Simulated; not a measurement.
# Quasiparticle gap of SiSO (1T monolayer (Janus)), part 2 of 2

How far does one-shot GW move the PBEsol gap of SiSO (1T monolayer (Janus))?

PBEsol, then G0W0 on it, plane waves, PAW. Known limits of the many-body steps: finite bands, screening cutoff and k mesh; no spin-orbit coupling in G0W0; screening cutoff under 40 eV in some runs; crude mesh.

So far. Step 3 (Bands along the symmetry lines): Over mesh and path the gap is 1.186 eV, direct, at k = Γ. The program's warnings for this run: xc potential rough in thin density.

In doubt: masses and optical values from hybrid runs of this build are listed as unsure (in some of the runs), which bears on the screening that GW takes from such a start.

**4. One-shot GW**

G0W0 replaces the xc potential by a self-energy built once from the orbitals of the start. Levels are corrected in the window of bands that the input names, at points of the mesh.

This step: G0W0 on PBEsol, plane waves, PAW; PAW set soft_1.

Contents of input.yaml:

```yaml
crystal:
  lattice:
    - [2.9816107688, 0.0, 0.0]
    - [-1.4908053844, 2.58215067, 0.0]
    - [0.0, 0.0, 27.7]
  atoms:
    - { symbol: Si, position: [0.0, 0.0, 0.509127614] }
    - { symbol: O, position: [0.3333333333, 0.6666666667, 0.540403649] }
    - { symbol: S, position: [0.6666666667, 0.3333333333, 0.459596351] }
  periodic: [true, true, false]
kpoints:
  mp_grid: { grid: [6, 6, 1] }
hamiltonian:
  xc: pbesol
  pseudopotentials: { kind: paw, paw: { folder: soft_1 }, xc_functional: pbe }
scf:
  occupations: { method: fixed }
  convergence: { dr2_threshold: 1.0e-10 }
gw:
  n_empty_bands: 413
  ecut_chi: 90.0
  qp_bands: [v2, c2]
  qp_kpoints: band_edges
  screening: { model: contour_deformation }
```

Command:

```
dft run input.yaml --threads 4 --pin off --max-ram 17510MiB --backend cpu --events-out ev --progress --plain --runs-dir out
```

Numbers of over 12 decimals in the logs are rounded to 6 here.

Output:

```text
[...]
Crystal: 3 atoms, lattice volume = 213.261 Å³
Basis set: ecut = 420 eV, 4077 PW (Γ)
Bands: 12, of which v1, the nominal top of the filled ones, is band 8 counted from 1 (7 counted from 0)
Symmetry: 6 space group operations
[...]
k-points: 7 of 36 (time reversal used)
[...]
SCF iter   1: F=—  HF=-2069.638288 eV  |F-HF|=—  |Δ(HF+E_count)|=         —  Δρ=4.45e-2  dr2=4.37e0  ethr=3.10e-3  ⟨swp⟩=10.0  Hψ=777  notcnv=0  defer=15
[...]
SCF iter  11: F=-2068.401446 eV  HF=-2068.401446 eV  |F-HF|=3.00e-11  |Δ(HF+E_count)|=  9.91e-11  Δρ=1.24e-7  dr2=3.09e-11  ethr=1.00e-12  ⟨swp⟩=18.0  Hψ=831  notcnv=0
SCF 1 converged in 11 iterations: F = -2068.401446 eV  dr2 = 3.09e-11
[...]
G₀W₀ screening: q 1/7
[... further progress lines ...]
SCF converged after 11 iterations
Free energy (F): -2068.401446 eV
[...]
Internal energy: -2068.401446 eV  (E = F + TS)
E sigma→0 (E₀):  -2068.401446 eV
Fermi energy:    -5.375425 eV
[...]
--- Band table (eV; the first three rows and the last of 7) ---
  k-point 0: bands = [... 4 lower, -10.1598, -8.4498, -5.3754, -5.3754, -4.1968, -0.5506 (-0.5567°), -0.0290, 0.3867]
  k-point 1: bands = [... 4 lower, -10.4895, -8.1986, -7.7264, -5.9118, -3.0333, -0.5948 (-0.5948°), -0.0185, 0.6060]
  k-point 2: bands = [... 4 lower, -11.0642, -10.0179, -7.9567, -6.7226, -3.1697, -0.5598, 0.1919, 1.9917]
  k-point 6: bands = [... 4 lower, -12.1887, -11.5146, -8.4943, -7.7042, -1.9997, 0.0908, 1.5523, 2.3924]
  ° read free of the cell's end (the report's vacuum.weakly_bound_levels)
--- G₀W₀: contour deformation, 7 samples at zero and on the imaginary axis and 2 off it, 36 q-points, 413 empty bands' worth ---
  eigenvalues of the whole cell's RPA ε∞ on this k-mesh (on a slab, of 1 + 4πα/V) = 1.1287, 2.1716, 2.1716; static W/v taken at q = 0 is 0.631067
  gw.qp_kpoints: band_edges: 5 of 7 stored k-points solved, in 1 pass; an edge of the gap read off the rows below is read off those points alone
    valence top: of the k-points left out ik 4 came nearest to being solved in a further pass, in band 8 (counted from 1, as in the quasiparticle table): it holds the edge there only if its correction is more favourable than any solved in that band by at least 1.872 eV; those differ by 0.140 eV
    conduction bottom: of the k-points left out ik 5 came nearest to being solved in a further pass, in band 9 (counted from 1, as in the quasiparticle table): it holds the edge there only if its correction is more favourable than any solved in that band by at least 1.623 eV; those differ by 0.284 eV
  `?` marks the rows in doubt; gw_qp.tsv's column doubts and the gw_qp event give each row's grounds
    ik  band        ε_KS         Σx   Σc(E_QP)       V_xc       Z   E_QP_lin       E_QP  E_QP is
     0     7     -5.3754   -19.0133     1.4860   -16.6807  0.7773    -6.2362    -6.2220  root
     0     8     -5.3754   -19.0133     1.4860   -16.6807  0.7773    -6.2362    -6.2220  root
     0     9     -4.1968    -9.4817    -3.5934   -14.1168  0.8011    -3.1285    -3.1551  root
     0    10     -0.5506    -1.2280    -1.4005    -2.7791  0.9046    -0.3998    -0.4001  root
     1     7     -7.7264   -19.8753     2.4579   -16.5192  0.7561    -8.6500    -8.6245  root
     1     8     -5.9118   -19.2023     1.6891   -16.6641  0.7738    -6.7769    -6.7609  root
     1     9     -3.0333   -10.3428    -3.7248   -15.3131  0.7900    -1.7935    -1.7879  root
     1    10     -0.5948    -7.7759    -3.9980   -12.8308  0.7910     0.5033     0.4622  root
     2     7     -7.9567   -21.7951     3.3592   -17.4419  0.7525    -8.9828    -8.9506  root
     2     8     -6.7226   -19.5176     2.0291   -16.6106  0.7675    -7.6193    -7.6006  root
     2     9     -3.1697    -9.7180    -3.8096   -14.6646  0.7882    -1.9675    -2.0327  root ?
     2    10     -0.5598    -8.5829    -4.1668   -13.9854  0.7849     0.6503     0.6760  root
     3     7     -8.0745   -20.0298     2.8072   -16.2063  0.7557    -9.1268    -9.0907  root
     3     8     -7.0534   -19.6377     2.1665   -16.5789  0.7643    -7.9652    -7.9457  root
     3     9     -4.0266    -9.7210    -3.4969   -14.3279  0.7918    -2.8817    -2.9166  root
     3    10     -0.3625    -8.4951    -4.0544   -13.7863  0.7919     0.8510     0.8743  root ?
     6     7     -8.4943   -23.2424     4.0880   -18.1862  0.7416    -9.4939    -9.4624  root
     6     8     -7.7042   -19.8732     2.4802   -16.4062  0.7596    -8.7201    -8.6910  root
     6     9     -1.9997   -10.5694    -3.9307   -15.8254  0.7740    -0.6621    -0.6744  root
     6    10      0.0908    -8.2280    -4.2164   -13.5716  0.7780     1.2903     1.2181  root
```

Elapsed: 2.1 min, on 4 threads of Arm Neoverse V1, shared host; peak memory 3 GiB; 8.3 min of CPU time.

Numbers from this step:

```yaml
bands_summed: 421
plane_waves_in_the_screening_matrix: 391
q_points_in_the_mesh: 36
g0w0_gap_over_the_corrected_points: 3.067 eV
k_of_the_valence_top: 0, 0, 0
k_of_the_conduction_bottom: 0, 0, 0
starting_gap_on_the_mesh: 1.179 eV
z_at_the_valence_top: 0.7773
z_at_the_conduction_bottom: 0.8011
least_direct_g0w0_gap_over_the_corrected_points: 3.067 eV
```

Over 5 of 7 irreducible mesh points the G0W0 gap is 3.067 eV, direct, at k = Γ. The PBEsol gap of this run on the mesh is 1.179 eV. The two states that bound the G0W0 gap lie that far apart at the start, so the correction of the gap is 3.067 − 1.179 = +1.888 eV. The start of this run differs from the step before in mesh (9×9×1 and 6×6×1). The program marks 2 of the 20 corrected levels as in doubt (Σc rises), neither edge state among them.

Labels follow the order of the start: v1 is the top filled band, c1 the lowest empty one; levels that stay degenerate share a row, the window can cut a multiplet, doubted levels are not marked in this list, bands outside the window were not corrected, and the list may be a part of the corrected levels. The levels before and after the correction (eV, zero at the valence-band top of each column):

```csv
,conduction bottom,valence top
Kohn-Sham,1.18,0.00
G0W0,3.07,0.00
```

```csv
,level,occupation,energy (eV)
Kohn-Sham,Γ v2-v1,2,0.000
Kohn-Sham,Γ c1,0,1.179
Kohn-Sham,Γ c2,0,4.825
G0W0,Γ v2-v1,2,0.000
G0W0,Γ c1,0,3.067
G0W0,Γ c2,0,5.822
```

The parts of the quasiparticle energy for the two states that bound the G0W0 gap, in eV on the run's own scale (QP = start + Σx + Σc − Vxc, with Σc at the quasiparticle energy):

```csv
edge,k,band,start,Σx,Σc,Vxc,Z,QP
valence top,Γ,7,−5.375,−19.013,1.486,−16.681,0.777,−6.222
conduction bottom,Γ,9,−4.197,−9.482,−3.593,−14.117,0.801,−3.155
```

**5. Spin-orbit coupling**

This run has two-component orbitals with spin-orbit coupling.

This step: DFT, PBEsol with spin-orbit coupling, plane waves, PAW; PAW set soft_1.

Contents of input.yaml:

```yaml
crystal:
  lattice:
    - [2.9816107688, 0.0, 0.0]
    - [-1.4908053844, 2.58215067, 0.0]
    - [0.0, 0.0, 27.7]
  atoms:
    - { symbol: Si, position: [0.0, 0.0, 0.509127614] }
    - { symbol: O, position: [0.3333333333, 0.6666666667, 0.540403649] }
    - { symbol: S, position: [0.6666666667, 0.3333333333, 0.459596351] }
  periodic: [true, true, false]
kpoints:
  mp_grid: { grid: [9, 9, 1] }
  band_path:
    path:
      - [0, 0, 0]
      - [0.5, 0, 0]
      - [0.3333333333333, 0.3333333333333, 0]
      - [0, 0, 0]
    npoints: 10
hamiltonian:
  xc: pbesol
  pseudopotentials: { kind: paw_fr, paw: { folder: soft_1 }, xc_functional: pbe }
scf:
  occupations: { method: fermi_dirac, width: 0.02 }
  n_extra_bands: 10
magnetization:
  noncollinear: true
  spin_orbit: true
output:
  eigenvalues: true
  forces: true
  stress: true
```

Output:

```text
[...]
non-collinear run that drives no moment, with spin-orbit: no starting moment large enough to seed its density (crystal.atoms[].spin), no starting occupations that ask for one, no magnetisation constraint and no magnetic field, so the semilocal B_xc is pinned to zero
Crystal: 3 atoms, lattice volume = 213.261 Å³
Basis set: ecut = 420 eV, 4077 PW (Γ), exchange–correlation on 40×40×384 points (8 copies of the dense FFT grid, shifted against one another)
Bands: 26, of which v1, the nominal top of the filled ones, is band 16 counted from 1 (15 counted from 0)
Symmetry: 6 space group operations + 6 with time reversal
[...]
k-points: 12 of 81 (time reversal used)
Projection manifold: j_resolved (fully-relativistic pseudo-atomic orbitals)
[...]
SCF iter   1: F=—  HF=-2069.662323 eV  |F-HF|=—  |Δ(HF+E_count)|=         —  Δρ=4.43e-2  dr2=4.34e0  dr2_m=0.00e0 (ungated)  ethr=3.10e-3  |M|=0.00e0 ∫|m|=0.00e0 μB  |m|>n=0.0e0 m-floor=0.0e0 τ_xc=0.0e0  β_m=0.30  ⟨swp⟩=18.4  Hψ=3916  notcnv=0
[...]
SCF iter   9: F=-2068.426560 eV  HF=-2068.426560 eV  |F-HF|=1.17e-8  |Δ(HF+E_count)|=   3.15e-7  Δρ=6.20e-6  dr2=5.36e-8  dr2_m=0.00e0 (ungated)  ethr=6.25e-10  |M|=0.00e0 ∫|m|=0.00e0 μB  |m|>n=0.0e0 m-floor=0.0e0 τ_xc=0.0e0  ⟨swp⟩=25.7  Hψ=3244  notcnv=0
SCF 1 converged in 9 iterations: F = -2068.426560 eV  dr2 = 5.36e-8
[...]
SCF converged after 9 iterations
Magnetization: |M| = 0.0000 μB,  M = (+0.0000, +0.0000, +0.0000) μB
Absolute magnetization: 0.0000 μB (∫|m|)
  site 0: m = (+0.0000, +0.0000, +0.0000) μB, |m| = 0.0000 μB  (R = 0.79 Å)
  site 1: m = (+0.0000, +0.0000, +0.0000) μB, |m| = 0.0000 μB  (R = 0.79 Å)
  site 2: m = (+0.0000, +0.0000, +0.0000) μB, |m| = 0.0000 μB  (R = 0.91 Å)
Free energy (F): -2068.426560 eV
[...]
Internal energy: -2068.426560 eV  (E = F + TS)
E sigma→0 (E₀):  -2068.426560 eV
Fermi energy:    -4.774935 eV
[...]
--- Forces (eV/Å), atoms counted from 1 ---
  atom   1  Si     0.00000000    -0.00000000    -0.00005031
  atom   2  O      0.00000000     0.00000000     0.00002741
  atom   3  S      0.00000000    -0.00000000    -0.00005186
  max |Σ_I F_I| component: 7.48e-5 eV/Å
--- 2D stress c σ (N/m, compression-positive) ---
        0.004769      -0.000000       0.000000
        0.000000       0.004769       0.000000
        0.000000       0.000000       0.000000
  P = ½ c Tr σ = 0.0048 N/m
--- Band table (eV; the first three rows and the last of 12) ---
  k-point 0: bands = [... 12 lower, -5.4215, -5.4215, -5.3511, -5.3511, -4.1993, -4.1993, -0.5495 (-0.5550°), -0.5495 (-0.5550°), ... 6 higher]
  k-point 1: bands = [... 12 lower, -6.6825, -6.6783, -5.6525, -5.6522, -3.5966, -3.5913, -0.3523 (-0.3555°), -0.3495 (-0.3528°), ... 6 higher]
  k-point 2: bands = [... 12 lower, -8.0072, -8.0024, -6.2148, -6.2146, -2.6285, -2.6207, -0.9933 (-0.9933°), -0.9795 (-0.9795°), ... 6 higher]
  k-point 11: bands = [... 12 lower, -8.5083, -8.4884, -7.7137, -7.7102, -2.0085, -2.0007, 0.0797, 0.0916, ... 6 higher]
  ° read free of the cell's end (the report's vacuum.weakly_bound_levels)
```

Run time: 15 s. Hardware: 4 threads; peak memory 0.79 GiB.

Numbers from this step:

| Property | Result |
| --- | --- |
| filled bands | 16 |
| gap | 1.152 eV |
| valence top at | Γ |
| conduction bottom at | Γ |
| least direct gap | 1.152 eV |
| cell height | 27.70 Å |
| thickness between outer atoms | 2.238 Å |
| ionisation potential (top face) | 5.554 eV |
| electron affinity (top face) | 4.402 eV |

Over mesh and path the gap is 1.152 eV, direct, at k = Γ. PBEsol+SOC against PBEsol: 1.152 − 1.186 = −0.034 eV, with the same mesh, set of files (read in its fully relativistic form for the spin-orbit run) and cutoff, and both edges at the same k points.

**6. Side by side**

Each gap is the least one over the points named; times are wall times on shared hosts, not benchmarks. A G0W0 time includes the run's own self-consistent start. Rows marked * are further runs, not shown as steps, whose inputs differ from the G0W0 step on the same start in the columns given; solver thresholds can differ too. Rows marked ? have an edge level that the program doubts.

```csv
level,mesh,"files, cutoff","bands summed, screening",points,gap (eV),valence top,conduction bottom,least direct gap (eV),time
PBEsol,9×9×1,"soft_1 PAW, 420 eV",-,mesh and path,1.186,Γ,Γ,1.186,3.8 s
PBEsol+SOC,9×9×1,"soft_1 PAW, 420 eV",-,mesh and path,1.152,Γ,Γ,1.152,15 s
G0W0@PBEsol*,6×6×1,"soft_1 PAW, 420 eV","75, 27 eV",5 of 7 irreducible mesh points,2.708,Γ,Γ,2.708,8 s
G0W0@PBEsol*,6×6×1,"soft_1 PAW, 420 eV","200, 54 eV",5 of 7 irreducible mesh points,2.828,Γ,Γ,2.828,28 s
G0W0@PBEsol,6×6×1,"soft_1 PAW, 420 eV","421, 90 eV",5 of 7 irreducible mesh points,3.067,Γ,Γ,3.067,2.1 min
G0W0@PBEsol*,6×6×1,"soft_1 PAW, 420 eV","767, 135 eV",5 of 7 irreducible mesh points,3.227,Γ,Γ,3.227,8 min
G0W0@PBEsol*?,9×9×1,"soft_1 PAW, 420 eV","200, 54 eV",7 of 12 irreducible mesh points,2.910,Γ,Γ,2.910,77 s
G0W0@PBEsol*,3×3×1,"soft_1 PAW, 420 eV","200, 54 eV",2 of 3 irreducible mesh points,2.364,Γ,Γ,2.364,9.9 s
```

**7. Results**

| Property | Result |
| --- | --- |
| PBEsol gap over mesh and path | 1.186 eV, direct, at k = Γ |
| G0W0@PBEsol gap over 5 of 7 irreducible mesh points | 3.067 eV, direct, at k = Γ |
| PBEsol+SOC gap over mesh and path | 1.152 eV |
| GW settings | 6×6×1 mesh, 413 empty bands, screening to 90 eV, PAW set soft_1 files |
| known limits | finite bands, screening cutoff and k mesh; no spin-orbit coupling in G0W0; screening cutoff under 40 eV in some runs; crude mesh |

In words: Over 5 of 7 irreducible mesh points the G0W0 gap is 3.067 eV, direct, at k = Γ. The PBEsol gap of this run on the mesh is 1.179 eV. The two states that bound the G0W0 gap lie that far apart at the start, so the correction of the gap is 3.067 − 1.179 = +1.888 eV. The valence state moves by −6.222 − (−5.375) = −0.847 eV and the conduction state by −3.155 − (−4.197) = +1.042 eV, on the run's own scale; with 75 bands the edge states move by −0.190 and +1.340 eV, so the split between the edges depends on the bands and cutoff. Both edges that PBEsol shows over mesh and path lie at k points where levels were corrected. Levels at other points were not corrected, so a lower G0W0 gap elsewhere in the zone is not ruled out. From 75 bands and 27 eV to 767 bands and 135 eV the gap moves by 3.227 − 2.708 = +0.519 eV (rung by rung 2.708, 2.828, 3.067, 3.227 eV); bands and screening cutoff rise together, so their parts are not told apart. A line in one over the bands through the two highest rungs gives 3.227 + (3.227 − 3.067) × 421 / (767 − 421) = 3.422 eV, and through the pair below 3.067 + (3.067 − 2.828) × 200 / (421 − 200) = 3.283 eV. The two differ by 0.139 eV, not under the 0.030 eV asked, so the law does not hold well over these rungs and the limit is not known. With the 9×9×1 mesh in place of the 6×6×1 mesh and all else as in the G0W0@PBEsol row with 200 bands, the gap differs by 2.910 − 2.828 = +0.082 eV, and that of the start by 1.186 − 1.179 = +0.007 eV. The program doubts an edge level of G0W0@PBEsol with 200 bands (9×9×1, soft_1 PAW). With the 3×3×1 mesh in place of the 6×6×1 mesh and all else as in the G0W0@PBEsol row with 200 bands, the gap differs by 2.364 − 2.828 = −0.464 eV, and that of the start by 1.148 − 1.179 = −0.031 eV. G0W0 on other starts in this series, not shown as steps and not all at these settings: 3.516 eV on HSE06 (6×6×1, soft_1 PAW, 200 bands, 54 eV). PBEsol+SOC against PBEsol: 1.152 − 1.186 = −0.034 eV, with the same mesh, set of files (read in its fully relativistic form for the spin-orbit run) and cutoff, and both edges at the same k points. What spin-orbit coupling does to the G0W0 levels was not computed, so no sum with the G0W0 gap is formed. For the G0W0 step: the program marks 2 of the 20 corrected levels as in doubt (Σc rises), neither edge state among them. The G0W0 runs are scalar-relativistic. G0W0 is shown with one set of atomic data (soft_1 PAW), so the error from the files is not known here. A screening cutoff under 40 eV is crude: G0W0@PBEsol with 75 bands at 27 eV. The 3×3×1 mesh is crude for this cell: the images of its supercell lie only 9 Å apart.

[Paths, hosts, dates, memory and timing lines, banners, echoed tables and standing remarks are left out of the program output.]

[Logs are printed without paths, hosts, clocks, repeated set-up lines and the standing remarks that a program may print on its own settings, such as how far it seeks lower states.]

[Runs of the session that timed out or met a known fault of the program may be left out.]

[Cells called generated may have been cut or substituted from an entry of the Crystallography Open Database or the Materials Project.]

[Hosts, paths, dates, database ids (printed as entryN), source tags and the programs' standing remarks are cut or masked in the printed files.]
